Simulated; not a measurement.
# A defect in a wire: (4,0) BN nanotube, vacancy of one N, part 4 of 5

Wanted: the relaxed defect and the transmission past it, beside the channels of the perfect wire.

DFT PBE, plane waves, PAW; relaxation of a wire's period (the session's first sound run).

So far. Step 3 (The wire at its relaxed period): At the computed energy nearest the Fermi level there are 0 channels a spin, and the thermal average gives 1.4e-15 G₀; the gap is 1.83 eV. Step 4 (Relaxation of the scattering region): The largest force component on a free atom ends at 0.017 eV/Å, under the limit of 0.06. 

## (5) Transmission between the leads

This step: DFT PBE, plane waves, PAW; transmission of a junction in a wire.

The cell is now read as a scatterer between two semi-infinite leads, named by two sites one period apart. The scattering states in its self-consistent potential are matched to the leads' states at each energy. One point across is taken, as for a wire in vacuum.

Contents of input.yaml:

```yaml
crystal:
  lattice:
    - [9.998, 0.0, 0.0]
    - [0.0, 9.998, 0.0]
    - [0.0, 0.0, 29.8696221793]
  atoms:
    - { symbol: B, position: [0.337208561, 0.499985377, 0.999866519] }
    - { symbol: B, position: [0.499985377, 0.662762193, 0.999866519] }
    - { symbol: B, position: [0.499985377, 0.337208561, 0.999866519] }
    - { symbol: B, position: [0.662762193, 0.499985377, 0.999866519] }
    - { symbol: "N", position: [0.32158318, 0.499985377, 0.047749855] }
    - { symbol: "N", position: [0.499985377, 0.678387574, 0.047749855] }
    - { symbol: "N", position: [0.499985377, 0.32158318, 0.047749855] }
    - { symbol: "N", position: [0.678387574, 0.499985377, 0.047749855] }
    - { symbol: B, position: [0.384873307, 0.615097447, 0.071300551] }
    - { symbol: B, position: [0.384873307, 0.384873307, 0.071300551] }
    - { symbol: B, position: [0.615097447, 0.615097447, 0.071300551] }
    - { symbol: B, position: [0.615097447, 0.384873307, 0.071300551] }
    - { symbol: "N", position: [0.37382429, 0.626146464, 0.119178313] }
    - { symbol: "N", position: [0.37382429, 0.37382429, 0.119178313] }
    - { symbol: "N", position: [0.626146464, 0.626146464, 0.119178313] }
    - { symbol: "N", position: [0.626146464, 0.37382429, 0.119178313] }
    - { symbol: B, position: [0.337208561, 0.499985377, 0.142723662] }
    - { symbol: B, position: [0.499985377, 0.662762193, 0.142723662] }
    - { symbol: B, position: [0.499985377, 0.337208561, 0.142723662] }
    - { symbol: B, position: [0.662762193, 0.499985377, 0.142723662] }
    - { symbol: "N", position: [0.32158318, 0.499985377, 0.190606998] }
    - { symbol: "N", position: [0.499985377, 0.678387574, 0.190606998] }
    - { symbol: "N", position: [0.499985377, 0.32158318, 0.190606998] }
    - { symbol: "N", position: [0.678387574, 0.499985377, 0.190606998] }
    - { symbol: B, position: [0.384873307, 0.615097447, 0.214157694] }
    - { symbol: B, position: [0.384873307, 0.384873307, 0.214157694] }
    - { symbol: B, position: [0.615097447, 0.615097447, 0.214157694] }
    - { symbol: B, position: [0.615097447, 0.384873307, 0.214157694] }
    - { symbol: "N", position: [0.37382429, 0.626146464, 0.262035455] }
    - { symbol: "N", position: [0.37382429, 0.37382429, 0.262035455] }
    - { symbol: "N", position: [0.626146464, 0.626146464, 0.262035455] }
    - { symbol: "N", position: [0.626146464, 0.37382429, 0.262035455] }
    - { symbol: B, position: [0.3377771586, 0.4998911205, 0.2857989389] }
    - { symbol: B, position: [0.5000341593, 0.6621542931, 0.2858110245] }
    - { symbol: B, position: [0.4999806273, 0.3370069388, 0.2854538737] }
    - { symbol: B, position: [0.6629225919, 0.5000030633, 0.2854666367] }
    - { symbol: "N", position: [0.3226204218, 0.4994621539, 0.3339748775] }
    - { symbol: "N", position: [0.5002843317, 0.6772351024, 0.3339972934] }
    - { symbol: "N", position: [0.5005358303, 0.3206765346, 0.3333004794] }
    - { symbol: "N", position: [0.6791706438, 0.4994631385, 0.3333240345] }
    - { symbol: B, position: [0.3859112802, 0.6138169203, 0.3577887763] }
    - { symbol: B, position: [0.3868830151, 0.3845619916, 0.3573162277] }
    - { symbol: B, position: [0.6151404492, 0.6130313187, 0.3573583557] }
    - { symbol: B, position: [0.6168985402, 0.3830262519, 0.3563903968] }
    - { symbol: "N", position: [0.3747698755, 0.6247517501, 0.406163884] }
    - { symbol: "N", position: [0.3778780888, 0.3729382496, 0.4054763122] }
    - { symbol: "N", position: [0.6265948515, 0.6219894773, 0.4055307765] }
    - { symbol: "N", position: [0.6305932135, 0.3693022533, 0.4039909105] }
    - { symbol: B, position: [0.3413720536, 0.4977853952, 0.4293680757] }
    - { symbol: B, position: [0.5016119908, 0.6581099732, 0.4294284841] }
    - { symbol: B, position: [0.5053939601, 0.3332525052, 0.4279385553] }
    - { symbol: B, position: [0.6665161863, 0.4945101364, 0.4279598026] }
    - { symbol: "N", position: [0.3271739055, 0.4944552377, 0.4782088753] }
    - { symbol: "N", position: [0.5047309517, 0.6719726614, 0.4782958568] }
    - { symbol: "N", position: [0.5080165624, 0.3141405445, 0.4756623726] }
    - { symbol: "N", position: [0.6857099011, 0.4918969619, 0.4756759271] }
    - { symbol: B, position: [0.3994195937, 0.5996196856, 0.5013718198] }
    - { symbol: B, position: [0.3970639842, 0.3786173513, 0.4996557541] }
    - { symbol: B, position: [0.6209992568, 0.60270546, 0.4996871185] }
    - { symbol: B, position: [0.6243882328, 0.3755094371, 0.499813696] }
    - { symbol: "N", position: [0.390383942, 0.3725043322, 0.5472619475] }
    - { symbol: "N", position: [0.6276096178, 0.6097152861, 0.5472818684] }
    - { symbol: "N", position: [0.6402725858, 0.3597254857, 0.5477739093] }
    - { symbol: B, position: [0.3666616594, 0.4977455089, 0.5705113456] }
    - { symbol: B, position: [0.5028447366, 0.6335206728, 0.5707086447] }
    - { symbol: B, position: [0.5133638109, 0.3307077558, 0.5719428796] }
    - { symbol: B, position: [0.6693085151, 0.4865945439, 0.5719457955] }
    - { symbol: "N", position: [0.3274353511, 0.4990614839, 0.6170335123] }
    - { symbol: "N", position: [0.5012926891, 0.6731257299, 0.6171431119] }
    - { symbol: "N", position: [0.5053565703, 0.3168452537, 0.6197386651] }
    - { symbol: "N", position: [0.6831323285, 0.4946427908, 0.6197478867] }
    - { symbol: B, position: [0.3882413712, 0.6120040443, 0.6423663334] }
    - { symbol: B, position: [0.3895581339, 0.3838111637, 0.6420152862] }
    - { symbol: B, position: [0.616411087, 0.6105514339, 0.6420617816] }
    - { symbol: B, position: [0.6186024176, 0.3813573162, 0.643828192] }
    - { symbol: "N", position: [0.3739241519, 0.6260906364, 0.690118626] }
    - { symbol: "N", position: [0.374933717, 0.3746942021, 0.6900231599] }
    - { symbol: "N", position: [0.6253837334, 0.6250670447, 0.6900563229] }
    - { symbol: "N", position: [0.6277047664, 0.3722718317, 0.6914332382] }
    - { symbol: B, position: [0.337208561, 0.499985377, 0.714152234] }
    - { symbol: B, position: [0.499985377, 0.662762193, 0.714152234] }
    - { symbol: B, position: [0.499985377, 0.337208561, 0.714152234] }
    - { symbol: B, position: [0.662762193, 0.499985377, 0.714152234] }
    - { symbol: "N", position: [0.32158318, 0.499985377, 0.762035569] }
    - { symbol: "N", position: [0.499985377, 0.678387574, 0.762035569] }
    - { symbol: "N", position: [0.499985377, 0.32158318, 0.762035569] }
    - { symbol: "N", position: [0.678387574, 0.499985377, 0.762035569] }
    - { symbol: B, position: [0.384873307, 0.615097447, 0.785586265] }
    - { symbol: B, position: [0.384873307, 0.384873307, 0.785586265] }
    - { symbol: B, position: [0.615097447, 0.615097447, 0.785586265] }
    - { symbol: B, position: [0.615097447, 0.384873307, 0.785586265] }
    - { symbol: "N", position: [0.37382429, 0.626146464, 0.833464027] }
    - { symbol: "N", position: [0.37382429, 0.37382429, 0.833464027] }
    - { symbol: "N", position: [0.626146464, 0.626146464, 0.833464027] }
    - { symbol: "N", position: [0.626146464, 0.37382429, 0.833464027] }
    - { symbol: B, position: [0.337208561, 0.499985377, 0.857009377] }
    - { symbol: B, position: [0.499985377, 0.662762193, 0.857009377] }
    - { symbol: B, position: [0.499985377, 0.337208561, 0.857009377] }
    - { symbol: B, position: [0.662762193, 0.499985377, 0.857009377] }
    - { symbol: "N", position: [0.32158318, 0.499985377, 0.904892712] }
    - { symbol: "N", position: [0.499985377, 0.678387574, 0.904892712] }
    - { symbol: "N", position: [0.499985377, 0.32158318, 0.904892712] }
    - { symbol: "N", position: [0.678387574, 0.499985377, 0.904892712] }
    - { symbol: B, position: [0.384873307, 0.615097447, 0.928443408] }
    - { symbol: B, position: [0.384873307, 0.384873307, 0.928443408] }
    - { symbol: B, position: [0.615097447, 0.615097447, 0.928443408] }
    - { symbol: B, position: [0.615097447, 0.384873307, 0.928443408] }
    - { symbol: "N", position: [0.37382429, 0.626146464, 0.97632117] }
    - { symbol: "N", position: [0.37382429, 0.37382429, 0.97632117] }
    - { symbol: "N", position: [0.626146464, 0.626146464, 0.97632117] }
    - { symbol: "N", position: [0.626146464, 0.37382429, 0.97632117] }
kpoints:
  mp_grid: { grid: [1, 1, 3] }
scf:
  occupations: { method: fermi_dirac, width: 0.05 }
hamiltonian:
  xc: pbe
output:
  transmission:
    e_range: [-1.26, 1.26]
    de: 0.035
    kmesh: [1, 1]
    reduced_basis: true
    leads: [[95, 0]]
  dos: { projected: true, e_range: [-4, 3] }
  write_potential: true
  write_density: true
  volumetric_format: npy
  elf: true
basis:
  ecutwfc: "350 eV"
```

Run with:

```sh
> dft run input.yaml --threads 4 --pin off --max-ram 16384MiB --backend cpu --events-out ev --progress --plain --runs-dir out
```

Numbers of over 12 decimals in the logs are rounded to 6 here.

The log of the run:

```text
[...]
Crystal: 111 atoms, lattice volume = 2985.768 Å³
Basis set: ecut = 350 eV, 44359 PW (Γ)
Bands: 333, of which v1, the nominal top of the filled ones, is band 222 counted from 1 (221 counted from 0)
Symmetry: 1 space group operations
[...]
k-points: 2 of 3 (time reversal used)
[...]
SCF iter   1: F=—  HF=-29925.384100 eV  |F-HF|=—  |Δ(HF+E_count)|=         —  Δρ=5.38e-3  dr2=6.71e-1  ethr=1.77e-3  ⟨swp⟩=7.5  Hψ=3478  notcnv=0  defer=189
[...]
SCF iter  16: F=-29925.374898 eV  HF=-29925.374898 eV  |F-HF|=3.46e-8  |Δ(HF+E_count)|=   2.29e-8  Δρ=1.16e-6  dr2=7.34e-8  ethr=2.26e-11  ⟨swp⟩=25.5  Hψ=4876  notcnv=0
SCF 1 converged in 16 iterations: F = -29925.374898 eV  dr2 = 7.34e-8
[...]
transmission: 5 of 42 steps passed
transmission: 11 of 42 steps passed
[...]
transmission: 42 of 42 steps passed
WARN: The output density's exchange-correlation potential varies sharply where the density is thin. Do not read a vacuum level from v_tot or v_xc, or from such a field of the output density. On a cell that repeats whose density bears no net charge and no dipole along the vacuum's axis use v_es (v_loc + v_h of the components); under efield.dipole_correction with no amplitude use v_es + v_field, which holds any externa [...]
Second SCF, for the conductance: iteration 1, dr2 3.758e-7 eV
Second SCF, for the conductance: iteration 2, dr2 1.979e-7 eV
Second SCF, for the conductance: iteration 3, dr2 1.998e-7 eV
Second SCF, for the conductance: iteration 4, dr2 4.882e-8 eV
transmission: 5 of 42 steps passed
transmission: 11 of 42 steps passed
[...]
transmission: 42 of 42 steps passed
SCF converged after 16 iterations
Free energy (F): -29925.374898 eV
[...]
Internal energy: -29925.305372 eV  (E = F + TS)
E sigma→0 (E₀):  -29925.340135 eV
Entropy (-TS):   -0.069526 eV (-0.626 meV/atom)
Fermi energy:    -1.224854 eV
[...]
--- Band table (eV) ---
  k-point 0: bands = [... 218 lower, -2.7032, -2.6661, -2.6570, -1.2258, -0.7746, -0.6834, -0.2990, -0.1721, ... 107 higher]
  k-point 1: bands = [... 218 lower, -2.7037, -2.6663, -2.6570, -1.2243, -0.8124, -0.6009, -0.4180, -0.0509, ... 107 higher]
--- Transmission ---
  basis      : 733 plane waves across, 42 finite elements along
  points     : 1, standing for a mesh of 1 x 1
[...]
crystal 0  : N8B8, at the sites [95, 0], period 4.2671 Å, over 18.14 Å; its Hamiltonian steps by up to 34.3 meV: too much for a lead, lay more layers or, if its atoms are ordered, name the step of that order
[...]
filled         : the energies don't show the level at which it is neutral, so that its conductances can be far off (widen output.transmission.e_range or lay more layers, and without a second SCF fill by fermi_dirac at their temperature on more k-points)
    channels       : 0.000000e0 a spin
[...]
slowest decay  : 0.2492 /Å at (0.0000, 0.0000)
  junction   : crystal 0 to crystal 0, 2.49 to 28.10 Å
    transmission   : 0.000000e0 a spin
    conductance    : 7.8515e6 S/m² at 300 K (7.8394e6 on every other energy)
    error estimate : 0.2 % from the energy spacing and 0.0 % from band edges of the leads and from resonances (wavevectors taken as independent; lower de), 180.5 % from the steps of its leads' Hamiltonians or their offsets (lay more layers)
    resistance     : 7.8754e4 Ω µm² beyond half of each lead's own
```

It took 23 min on 4 threads of Arm Neoverse V2, shared host; peak memory 6.4 GiB; 89 min of CPU time.

This step gave:

* energy at zero smearing: -29925.3401 eV
* transmission at the energy nearest the Fermi level, one spin: 0
* step of the lead's Hamiltonian: 34.3 meV
* slowest decay in the lead at the energy nearest the Fermi level: 0.2492 Å⁻¹
* conductance of the junction: 1.01e-7 G₀

Table of transmission, one spin by energy, zero at the Fermi level:

```
energy (eV)  transmission, one spin
      -1.26                       0
      -1.19                       0
      -1.12                       0
      -1.05                       0
      -0.98                       0
      -0.91                       0
      -0.84                       0
      -0.77                       0
      -0.70                       0
      -0.63                       0
      -0.59                       0
      -0.53                       0
      -0.46                       0
      -0.39                       0
      -0.32                       0
      -0.24                       0
      -0.17                       0
      -0.10                       0
      -0.04                       0
       0.00                       0
       0.04                       0
       0.10                       0
       0.17                       0
       0.24                       0
       0.32                       0
       0.39                       0
       0.46                   0.423
       0.53                   0.504
       0.59                   0.578
       0.63                   0.608
       0.70                   0.650
       0.77                   0.667
       0.81                   0.668
       0.84                   0.664
       0.91                   0.645
       0.98                   0.614
       1.05                   0.575
       1.12                   0.531
       1.19                   0.482
       1.26                   0.429
```

The open channels of the lead, one spin by energy, zero at the Fermi level:

```
energy (eV)  open channels of the lead, one spin
      -1.26                                    0
      -1.19                                    0
      -1.08                                    0
      -1.01                                    0
      -0.91                                    0
      -0.84                                    0
      -0.73                                    0
      -0.67                                    0
      -0.56                                    0
      -0.49                                    0
      -0.39                                    0
      -0.32                                    0
      -0.21                                    0
      -0.14                                    0
      -0.04                                    0
       0.00                                    0
       0.04                                    0
       0.14                                    0
       0.21                                    0
       0.32                                    0
       0.39                                    0
       0.49                                    1
       0.56                                    1
       0.67                                    1
       0.73                                    1
       0.84                                    1
       0.91                                    1
       1.01                                    1
       1.08                                    1
       1.19                                    1
       1.26                                    1
```

[end of part 4 of 5]

[Logs are printed without paths, hosts, clocks, repeated set-up lines and the standing remarks that a program may print on its own settings, such as how far it seeks lower states.]

[Hosts, paths, dates, database ids (printed as entryN), source tags and the programs' standing remarks are cut or masked in the printed files.]
